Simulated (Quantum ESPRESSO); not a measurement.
# TiO2 (invented, CdI2 type): deformation potentials from strained cells

What does a small strain do to the gap and valleys of TiO2 (invented, CdI2 type)? The cell was relaxed beforehand at this level; its volume lies 17.3 % over that of the starting entry.

Program: Quantum ESPRESSO 7.5. Level of theory: DFT PBE, scalar-relativistic, plane waves, GBRV ultrasoft pseudopotentials. Results are calculated unless marked as measured.

Most raw output is cut from this account.

## (1) Set-up

It takes space group P-3m1 (No. 164, trigonal). The conventional cell has a = 2.991 Å, b = 2.991 Å, c = 5.497 Å, α = 90.00°, β = 90.00°, γ = 120.00°. Nearest to Ti lie 6 O at 1.98 Å. O has 3 Ti at 1.98 Å nearest. Farther neighbours and most contacts between anions are not listed.

## (2) Ground state

The self-consistent density of the unstrained cell, on which its band runs build.

File scf.in:

```
&CONTROL
  calculation = 'scf'
  prefix      = 'x'
  outdir      = './tmp'
  pseudo_dir  = './pseudo'
  tprnfor     = .true.
  tstress     = .true.
/
&SYSTEM
  ibrav       = 0
  nat         = 3
  ntyp        = 2
  ecutwfc     = 45.0
  ecutrho     = 270.0
  occupations = 'fixed'
  nbnd        = 14
/
&ELECTRONS
  conv_thr         = 1.0d-12
  mixing_beta      = 0.7
  electron_maxstep = 100
/
ATOMIC_SPECIES
 Ti     47.8670  Ti.upf
 O      15.9990  O.upf
CELL_PARAMETERS angstrom
     2.990746813    0.000000000    0.000000000
    -1.495373407    2.590062717    0.000000000
     0.000000000    0.000000000    5.496738145
ATOMIC_POSITIONS crystal
 Ti     0.000000000   0.000000000   0.000000000
 O      0.333333333   0.666666667   0.175730090
 O      0.666666667   0.333333333   0.824269910
K_POINTS automatic
 9 9 6 0 0 0
```

Run with:

```
$ OMP_NUM_THREADS=1 mpirun -n 4 pw.x -nk 4 -in scf.in > scf.out
```

Elapsed: 11 s, on 4 MPI ranks of Intel Xeon Platinum 8488C (Sapphire Rapids), shared host; peak memory 0.09 GiB.

Numbers from this step:

* free energy: -2506.1854 eV
* energy per atom: -835.3951 eV
* volume per atom: 14.19 Å³
* pressure: -0.06600 GPa
* gap on the ground-state mesh: 2.681 eV

At this level the gap is 2.68 eV on the k-mesh of the self-consistent run, which can miss the band edges.

## (3) Effective masses

The curvature is taken from levels at small steps around each extremum, in 13 directions and at two step lengths.

File bands.in:

```
&CONTROL
  verbosity = 'high'
  calculation = 'bands'
  prefix      = 'x'
  outdir      = './tmp'
  pseudo_dir  = './pseudo'
/
&SYSTEM
  nbnd = 21
  ibrav       = 0
  nat         = 3
  ntyp        = 2
  ecutwfc     = 45.0
  ecutrho     = 270.0
  occupations = 'fixed'
/
&ELECTRONS
  diago_full_acc = .true.
  diago_thr_init = 1.0d-9
  conv_thr         = 1.0d-12
  mixing_beta      = 0.7
  electron_maxstep = 100
/
ATOMIC_SPECIES
 Ti     47.8670  Ti.upf
 O      15.9990  O.upf
CELL_PARAMETERS angstrom
     2.990746813    0.000000000    0.000000000
    -1.495373407    2.590062717    0.000000000
     0.000000000    0.000000000    5.496738145
ATOMIC_POSITIONS crystal
 Ti     0.000000000   0.000000000   0.000000000
 O      0.333333333   0.666666667   0.175730090
 O      0.666666667   0.333333333   0.824269910
K_POINTS crystal
 265
   0.000000000  0.000000000 -0.500000000 1
   0.019039686 -0.009519843 -0.500000000 1
   0.000000000  0.016488851 -0.500000000 1
   0.000000000  0.000000000 -0.465006678 1
   0.013463091  0.004927833 -0.500000000 1
   0.013463091 -0.018390924 -0.500000000 1
   0.013463091 -0.006731545 -0.475255985 1
   0.013463091 -0.006731545 -0.524744015 1
      [... 257 more points cut here ...]
```

Run with:

```
$ OMP_NUM_THREADS=1 mpirun -n 4 pw.x -nk 4 -in bands.in > bands.out
```

The job ended after 9.8 s (4 MPI ranks; peak memory 0.09 GiB).

This step gave:

```
gap                             : 2.639 eV
least direct gap at the extrema : 2.888 eV
```

Principal masses from central differences at 0.008 and 0.03 1/Å; none where several bands meet, where no mass tensor could be fitted or where the gap at the point is too small for a parabola; 0.04 and 0.08 1/Å away from Γ, extrapolated to zero step, since the plane-wave count jumps with k. Band extrema:

```csv
band,point,k1,k2,k3,valleys in the zone,degeneracy,E - E_VBM (eV),direct gap there (eV),m1 (m_e),m2 (m_e),m3 (m_e),DOS mass of one valley (m_e),conductivity mass (m_e),non-parabolicity (1/eV)
conduction,A,0,0,0.5,1,2,2.639,2.892,-,-,-,-,-,-
conduction,K,0.3333,0.3333,0,2,1,2.828,3.937,1.78,1.79,13.9,3.54,2.52,-
conduction,L,0,-0.5,0.5,3,1,2.876,3.509,1.79,2.17,28.4,4.8,2.84,-
valence,Γ-K 0.41,0.1379,0.1379,0,6,1,0,3.259,1.1,3.22,4.79,2.57,2.1,-
valence,Γ,0,0,0,1,2,-0.2476,2.888,-,-,-,-,-,-
```

The refined gap is 2.639 eV, 42 meV under the value on the ground-state mesh, which misses an extremum.

## (4) Ground state of the strained cell: uniform, +1 %

Uniform scaling of the cell gives the volume potentials and the stiffness against it.

The cell differs from the one that the last finished run ended in (a 2.991 → 3.021 Å, b 2.991 → 3.021 Å, c 5.497 → 5.552 Å).

File relax.in:

```
&CONTROL
  calculation   = 'relax'
  prefix        = 'x'
  outdir        = './tmp'
  pseudo_dir    = './pseudo'
  tprnfor       = .true.
  tstress       = .true.
  forc_conv_thr = 1.5d-04
  etot_conv_thr = 1.0d-06
  nstep         = 40
/
&SYSTEM
  ibrav       = 0
  nat         = 3
  ntyp        = 2
  ecutwfc     = 45.0
  ecutrho     = 270.0
  occupations = 'fixed'
  nbnd        = 14
/
&ELECTRONS
  conv_thr         = 1.0d-10
  mixing_beta      = 0.7
  electron_maxstep = 100
/
&IONS
/
ATOMIC_SPECIES
 Ti     47.8670  Ti.upf
 O      15.9990  O.upf
CELL_PARAMETERS angstrom
     3.020654282    0.000000000    0.000000000
    -1.510327141    2.615963344    0.000000000
     0.000000000    0.000000000    5.551705526
ATOMIC_POSITIONS crystal
 Ti     0.000000000   0.000000000   0.000000000
 O      0.333333333   0.666666667   0.175730090
 O      0.666666667   0.333333333   0.824269910
K_POINTS automatic
 6 6 4 0 0 0
```

Run with:

```
$ OMP_NUM_THREADS=1 mpirun -n 4 pw.x -nk 4 -in relax.in > relax.out
```

It took 12 s on 4 MPI ranks; peak memory 0.17 GiB.

Step by step:

```csv
step,energy less that of the first step (eV),largest force (eV/Å)
1,0.0000,0.4151
2,-0.0057,0.2568
3,-0.0089,0.0804
4,-0.0093,0.0008
5,-0.0093,0.0005
```

The atoms that moved most (Å):

```csv
atom,dx,dy,dz,length
O2,0.000,0.000,-0.022,0.022
O3,0.000,0.000,0.022,0.022
```

The relaxed structure:

```cif
data_structure
_symmetry_space_group_name_H-M 'P 1'
_symmetry_Int_Tables_number 1
_cell_length_a 3.0207
_cell_length_b 3.0207
_cell_length_c 5.5517
_cell_angle_alpha 90.000
_cell_angle_beta 90.000
_cell_angle_gamma 120.000
_cell_volume 43.87
loop_
_atom_site_label
_atom_site_type_symbol
_atom_site_fract_x
_atom_site_fract_y
_atom_site_fract_z
_atom_site_occupancy
Ti1 Ti 0.00000 0.00000 0.00000 1
O2 O 0.33333 0.66667 0.17173 1
O3 O 0.66667 0.33333 0.82827 1
```

A gap read on the k-mesh alone can miss the band edges.

The relaxation ends 3.1 meV an atom lower, with a largest force of 4.7e-4 eV/Å.

## (5) Strained cell: uniform, +1 %

The levels at the band extrema in this cell.

File bands.in:

```
&CONTROL
  verbosity = 'high'
  calculation   = 'bands'
  prefix        = 'x'
  outdir        = './tmp'
  pseudo_dir    = './pseudo'
/
&SYSTEM
  nbnd = 19
  ibrav       = 0
  nat         = 3
  ntyp        = 2
  ecutwfc     = 45.0
  ecutrho     = 270.0
  occupations = 'fixed'
/
&ELECTRONS
  diago_full_acc = .true.
  diago_thr_init = 1.0d-9
  conv_thr         = 1.0d-10
  mixing_beta      = 0.7
  electron_maxstep = 100
/
ATOMIC_SPECIES
 Ti     47.8670  Ti.upf
 O      15.9990  O.upf
CELL_PARAMETERS angstrom
     3.020654282    0.000000000    0.000000000
    -1.510327141    2.615963344    0.000000000
     0.000000000    0.000000000    5.551705526
ATOMIC_POSITIONS crystal
 Ti     0.000000000   0.000000000   0.000000000
 O      0.333333333   0.666666667   0.171728931
 O      0.666666667   0.333333333   0.828271069
K_POINTS crystal
 8
   0.000000000  0.000000000  0.500000000 1
   0.333333333  0.333333333  0.000000000 1
   0.500000000  0.500000000  0.500000000 1
   0.000000000  0.500000000  0.500000000 1
   0.500000000  0.000000000  0.500000000 1
  -0.275884291  0.137945322 -0.000033536 1
  -0.137938969 -0.137945322 -0.000033536 1
  -0.137938969  0.275884291  0.000033536 1
```

Run with:

```
$ OMP_NUM_THREADS=1 mpirun -n 4 pw.x -nk 4 -in bands.in > bands.out
```

Elapsed: 2 s, on 4 MPI ranks; peak memory 0.17 GiB.

From the highest filled level of the list; bands 1 to 12 are filled. Levels at the listed points:

```csv
k1,k2,k3,band 10 (eV),band 11 (eV),band 12 (eV),band 13 (eV),band 14 (eV),band 15 (eV)
0,0,0.5,-0.897,-0.2786,-0.2786,2.566,2.566,4.265
0.3333,0.3333,0,-1.468,-1.468,-1.095,2.709,3.813,3.813
0.5,0.5,0.5,-1.645,-1.329,-0.6074,2.848,3.538,3.587
0,0.5,0.5,-1.645,-1.329,-0.6074,2.848,3.538,3.587
0.5,0,0.5,-1.645,-1.329,-0.6074,2.848,3.538,3.587
-0.2759,0.1379,0,-1.858,-1.3,0,3.175,3.245,3.946
-0.1379,-0.1379,0,-1.858,-1.3,0,3.175,3.245,3.946
-0.1379,0.2759,0,-1.858,-1.3,0,3.175,3.245,3.946
```

## (6) Ground state of the strained cell: uniform, -1 %

The opposite sign, so that central differences cancel the even orders.

The cell differs from the one that the last finished run ended in (a 3.021 → 2.961 Å, b 3.021 → 2.961 Å, c 5.552 → 5.442 Å).

Edit relax.in of step 4 so:

```diff
@@ -31,5 +31,5 @@
 CELL_PARAMETERS angstrom
-     3.020654282    0.000000000    0.000000000
-    -1.510327141    2.615963344    0.000000000
-     0.000000000    0.000000000    5.551705526
+     2.960839345    0.000000000    0.000000000
+    -1.480419673    2.564162089    0.000000000
+     0.000000000    0.000000000    5.441770764
 ATOMIC_POSITIONS crystal
```

Run with:

```
$ OMP_NUM_THREADS=1 mpirun -n 4 pw.x -nk 4 -in relax.in > relax.out
```

Wall time 12 s (4 MPI ranks); peak memory 0.17 GiB; 47 s of CPU time.

Relaxation path:

```csv
step,energy less that of the first step (eV),largest force (eV/Å)
1,0.0000,0.4496
2,-0.0065,0.2573
3,-0.0096,0.0486
4,-0.0098,0.0004
5,-0.0098,0.0003
```

The atoms that moved most (Å):

```csv
atom,dx,dy,dz,length
O3,0.000,0.000,-0.022,0.022
O2,0.000,0.000,0.022,0.022
```

The relaxed structure:

```
Ti O
1.0
     2.96084    0.00000    0.00000
    -1.48042    2.56416    0.00000
     0.00000    0.00000    5.44177
Ti O
1 2
Cartesian
  0.0000 0.0000 0.0000
  0.0000 1.7094 0.9781
  1.4804 0.8547 4.4637
```

The relaxation ends 3.3 meV an atom lower, with a largest force of 2.5e-4 eV/Å.

## (7) Strained cell: uniform, -1 %

Edit bands.in of step 5 so:

```diff
@@ -27,9 +27,9 @@
 CELL_PARAMETERS angstrom
-     3.020654282    0.000000000    0.000000000
-    -1.510327141    2.615963344    0.000000000
-     0.000000000    0.000000000    5.551705526
+     2.960839345    0.000000000    0.000000000
+    -1.480419673    2.564162089    0.000000000
+     0.000000000    0.000000000    5.441770764
 ATOMIC_POSITIONS crystal
  Ti     0.000000000   0.000000000   0.000000000
- O      0.333333333   0.666666667   0.171728931
- O      0.666666667   0.333333333   0.828271069
+ O      0.333333333   0.666666667   0.179739068
+ O      0.666666667   0.333333333   0.820260932
 K_POINTS crystal
```

Run with:

```
$ OMP_NUM_THREADS=1 mpirun -n 4 pw.x -nk 4 -in bands.in > bands.out
```

Elapsed: 1.9 s, on 4 MPI ranks; peak memory 0.17 GiB; 6.7 s of CPU time.

From the highest filled level of the list; bands 1 to 12 are filled. Levels at the listed points:

```csv
k1,k2,k3,band 10 (eV),band 11 (eV),band 12 (eV),band 13 (eV),band 14 (eV),band 15 (eV)
0,0,0.5,-0.9773,-0.2234,-0.2234,2.711,2.711,4.442
0.3333,0.3333,0,-1.566,-1.566,-1.12,2.95,4.016,4.016
0.5,0.5,0.5,-1.799,-1.2,-0.6544,2.891,3.808,3.9
0,0.5,0.5,-1.799,-1.2,-0.6544,2.891,3.808,3.9
0.5,0,0.5,-1.799,-1.2,-0.6544,2.891,3.808,3.9
-0.2759,0.1379,0,-1.901,-1.289,0,3.34,3.371,4.166
-0.1379,-0.1379,0,-1.901,-1.289,0,3.34,3.371,4.166
-0.1379,0.2759,0,-1.901,-1.289,0,3.34,3.371,4.166
```

## (8) Ground state of the strained cell: along x, +1 %

A stretch along x gives the potentials and stresses for that axis.

The cell differs from the one that the last finished run ended in (a 2.961 → 3.021 Å, b 2.961 → 2.998 Å, c 5.442 → 5.497 Å, γ 120.0 → 120.2°).

Edit relax.in of step 6 so:

```diff
@@ -31,5 +31,5 @@
 CELL_PARAMETERS angstrom
-     2.960839345    0.000000000    0.000000000
-    -1.480419673    2.564162089    0.000000000
-     0.000000000    0.000000000    5.441770764
+     3.020654282    0.000000000    0.000000000
+    -1.510327141    2.590062717    0.000000000
+     0.000000000    0.000000000    5.496738145
 ATOMIC_POSITIONS crystal
```

Run with:

```
$ OMP_NUM_THREADS=1 mpirun -n 4 pw.x -nk 4 -in relax.in > relax.out
```

It took 18 s on 4 MPI ranks; peak memory 0.17 GiB; 72 s of CPU time.

The steps of the relaxation:

```csv
step,energy less that of the first step (eV),largest force (eV/Å)
1,0.0000,0.1226
2,-0.0005,0.0744
3,-0.0008,0.0212
4,-0.0008,0.0018
5,-0.0008,0.0013
```

Final coordinates:

```cif
data_structure
_symmetry_space_group_name_H-M 'P 1'
_symmetry_Int_Tables_number 1
_cell_length_a 3.0207
_cell_length_b 2.9983
_cell_length_c 5.4967
_cell_angle_alpha 90.000
_cell_angle_beta 90.000
_cell_angle_gamma 120.247
_cell_volume 43.00
loop_
_atom_site_label
_atom_site_type_symbol
_atom_site_fract_x
_atom_site_fract_y
_atom_site_fract_z
_atom_site_occupancy
Ti1 Ti 0.00000 0.00000 0.00000 1
O2 O 0.33344 0.66689 0.17457 1
O3 O 0.66656 0.33311 0.82543 1
```

The relaxation ends 0.3 meV an atom lower, with a largest force of 0.0013 eV/Å.

## (9) Strained cell: along x, +1 %

Edit bands.in of step 7 so:

```diff
@@ -27,9 +27,9 @@
 CELL_PARAMETERS angstrom
-     2.960839345    0.000000000    0.000000000
-    -1.480419673    2.564162089    0.000000000
-     0.000000000    0.000000000    5.441770764
+     3.020654282    0.000000000    0.000000000
+    -1.510327141    2.590062717    0.000000000
+     0.000000000    0.000000000    5.496738145
 ATOMIC_POSITIONS crystal
  Ti     0.000000000   0.000000000   0.000000000
- O      0.333333333   0.666666667   0.179739068
- O      0.666666667   0.333333333   0.820260932
+ O      0.333442694   0.666885388   0.174570371
+ O      0.666557306   0.333114612   0.825429629
 K_POINTS crystal
```

Run with:

```
$ OMP_NUM_THREADS=1 mpirun -n 4 pw.x -nk 4 -in bands.in > bands.out
```

Wall time 1.8 s (4 MPI ranks); peak memory 0.17 GiB; 6.3 s of CPU time.

From the highest filled level of the list; bands 1 to 12 are filled. Levels at the listed points:

```csv
k1,k2,k3,band 10 (eV),band 11 (eV),band 12 (eV),band 13 (eV),band 14 (eV),band 15 (eV)
0,0,0.5,-0.9258,-0.2902,-0.2475,2.58,2.618,4.309
0.3333,0.3333,0,-1.526,-1.468,-1.103,2.763,3.843,3.88
0.5,0.5,0.5,-1.68,-1.281,-0.6265,2.864,3.569,3.674
0,0.5,0.5,-1.695,-1.337,-0.6061,2.853,3.614,3.677
0.5,0,0.5,-1.68,-1.281,-0.6265,2.864,3.569,3.674
-0.2759,0.1379,0,-1.867,-1.279,-0.0012,3.206,3.277,3.992
-0.1379,-0.1379,0,-1.88,-1.312,0,3.218,3.273,4.002
-0.1379,0.2759,0,-1.88,-1.312,0,3.218,3.273,4.002
```

## (10) Ground state of the strained cell: along x, -1 %

The cell differs from the one that the last finished run ended in (a 3.021 → 2.961 Å, b 2.998 → 2.983 Å, γ 120.2 → 119.8°).

Edit relax.in of step 8 so:

```diff
@@ -31,4 +31,4 @@
 CELL_PARAMETERS angstrom
-     3.020654282    0.000000000    0.000000000
-    -1.510327141    2.590062717    0.000000000
+     2.960839345    0.000000000    0.000000000
+    -1.480419673    2.590062717    0.000000000
      0.000000000    0.000000000    5.496738145
```

Run with:

```
$ OMP_NUM_THREADS=1 mpirun -n 4 pw.x -nk 4 -in relax.in > relax.out
```

The job ended after 18 s (4 MPI ranks; peak memory 0.17 GiB).

Step by step:

```csv
step,energy less that of the first step (eV),largest force (eV/Å)
1,0.0000,0.1214
2,-0.0005,0.0714
3,-0.0007,0.0167
4,-0.0007,0.0018
5,-0.0007,0.0013
```

The relaxed structure:

```xyz
3
Lattice="2.9608 0.0000 0.0000 -1.4804 2.5901 0.0000 0.0000 0.0000 5.4967" Properties=species:S:1:pos:R:3 pbc="T T T"
Ti    0.0000    0.0000    0.0000
O     0.0000    1.7258    0.9720
O     1.4804    0.8642    4.5248
```

The relaxation ends 0.2 meV an atom lower, with a largest force of 0.0013 eV/Å.

## (11) Strained cell: along x, -1 %

Edit bands.in of step 9 so:

```diff
@@ -27,4 +27,4 @@
 CELL_PARAMETERS angstrom
-     3.020654282    0.000000000    0.000000000
-    -1.510327141    2.590062717    0.000000000
+     2.960839345    0.000000000    0.000000000
+    -1.480419673    2.590062717    0.000000000
      0.000000000    0.000000000    5.496738145
@@ -32,4 +32,4 @@
  Ti     0.000000000   0.000000000   0.000000000
- O      0.333442694   0.666885388   0.174570371
- O      0.666557306   0.333114612   0.825429629
+ O      0.333166521   0.666333043   0.176825190
+ O      0.666833479   0.333666957   0.823174810
 K_POINTS crystal
```

Run with:

```
$ OMP_NUM_THREADS=1 mpirun -n 4 pw.x -nk 4 -in bands.in > bands.out
```

The job ended after 2.2 s (4 MPI ranks; peak memory 0.17 GiB).

From the highest filled level of the list; bands 1 to 12 are filled. Levels at the listed points:

```csv
k1,k2,k3,band 10 (eV),band 11 (eV),band 12 (eV),band 13 (eV),band 14 (eV),band 15 (eV)
0,0,0.5,-0.9474,-0.2599,-0.2152,2.653,2.697,4.4
0.3333,0.3333,0,-1.57,-1.511,-1.116,2.889,3.946,3.986
0.5,0.5,0.5,-1.766,-1.252,-0.6398,2.884,3.724,3.849
0,0.5,0.5,-1.751,-1.195,-0.6621,2.889,3.726,3.8
0.5,0,0.5,-1.766,-1.252,-0.6398,2.884,3.724,3.849
-0.2759,0.1379,0,-1.899,-1.315,0,3.308,3.336,4.118
-0.1379,-0.1379,0,-1.885,-1.281,-0.0024,3.295,3.341,4.109
-0.1379,0.2759,0,-1.885,-1.281,-0.0024,3.295,3.341,4.109
```

## (12) Ground state of the strained cell: along z, +1 %

A stretch along z gives the potentials and stresses for that axis.

The cell differs from the one that the last finished run ended in (a 2.961 → 2.991 Å, b 2.983 → 2.991 Å, c 5.497 → 5.552 Å, γ 119.8 → 120.0°).

Edit relax.in of step 10 so:

```diff
@@ -31,5 +31,5 @@
 CELL_PARAMETERS angstrom
-     2.960839345    0.000000000    0.000000000
-    -1.480419673    2.590062717    0.000000000
-     0.000000000    0.000000000    5.496738145
+     2.990746813    0.000000000    0.000000000
+    -1.495373407    2.590062717    0.000000000
+     0.000000000    0.000000000    5.551705526
 ATOMIC_POSITIONS crystal
```

Run with:

```
$ OMP_NUM_THREADS=1 mpirun -n 4 pw.x -nk 4 -in relax.in > relax.out
```

Run time: 12 s. Hardware: 4 MPI ranks; peak memory 0.17 GiB; 47 s of CPU time.

The relaxation ends 0.6 meV an atom lower, with a largest force of 8.4e-5 eV/Å.

## (13) Strained cell: along z, +1 %

Edit bands.in of step 11 so:

```diff
@@ -27,9 +27,9 @@
 CELL_PARAMETERS angstrom
-     2.960839345    0.000000000    0.000000000
-    -1.480419673    2.590062717    0.000000000
-     0.000000000    0.000000000    5.496738145
+     2.990746813    0.000000000    0.000000000
+    -1.495373407    2.590062717    0.000000000
+     0.000000000    0.000000000    5.551705526
 ATOMIC_POSITIONS crystal
  Ti     0.000000000   0.000000000   0.000000000
- O      0.333166521   0.666333043   0.176825190
- O      0.666833479   0.333666957   0.823174810
+ O      0.333333333   0.666666667   0.173952106
+ O      0.666666667   0.333333333   0.826047894
 K_POINTS crystal
```

Run with:

```
$ OMP_NUM_THREADS=1 mpirun -n 4 pw.x -nk 4 -in bands.in > bands.out
```

It took 2.1 s on 4 MPI ranks; peak memory 0.17 GiB.

From the highest filled level of the list; bands 1 to 12 are filled. Levels at the listed points:

```csv
k1,k2,k3,band 10 (eV),band 11 (eV),band 12 (eV),band 13 (eV),band 14 (eV),band 15 (eV)
0,0,0.5,-0.916,-0.2483,-0.2483,2.642,2.642,4.36
0.3333,0.3333,0,-1.511,-1.511,-1.107,2.832,3.918,3.918
0.5,0.5,0.5,-1.719,-1.263,-0.6355,2.88,3.674,3.742
0,0.5,0.5,-1.719,-1.263,-0.6355,2.88,3.674,3.742
0.5,0,0.5,-1.719,-1.263,-0.6355,2.88,3.674,3.742
-0.2759,0.1379,0,-1.874,-1.292,0,3.262,3.311,4.061
-0.1379,-0.1379,0,-1.874,-1.292,0,3.262,3.311,4.061
-0.1379,0.2759,0,-1.874,-1.292,0,3.262,3.311,4.061
```

[end of part 1 of 2]

[Launcher and loader lines and one remark on files are left out of these logs.]

[Logs are printed without paths, hosts, clocks, repeated set-up lines and the standing remarks that a program may print on its own settings, such as how far it seeks lower states.]

[Hosts, paths, dates, database ids (printed as entryN), source tags and the programs' standing remarks are cut or masked in the printed files.]
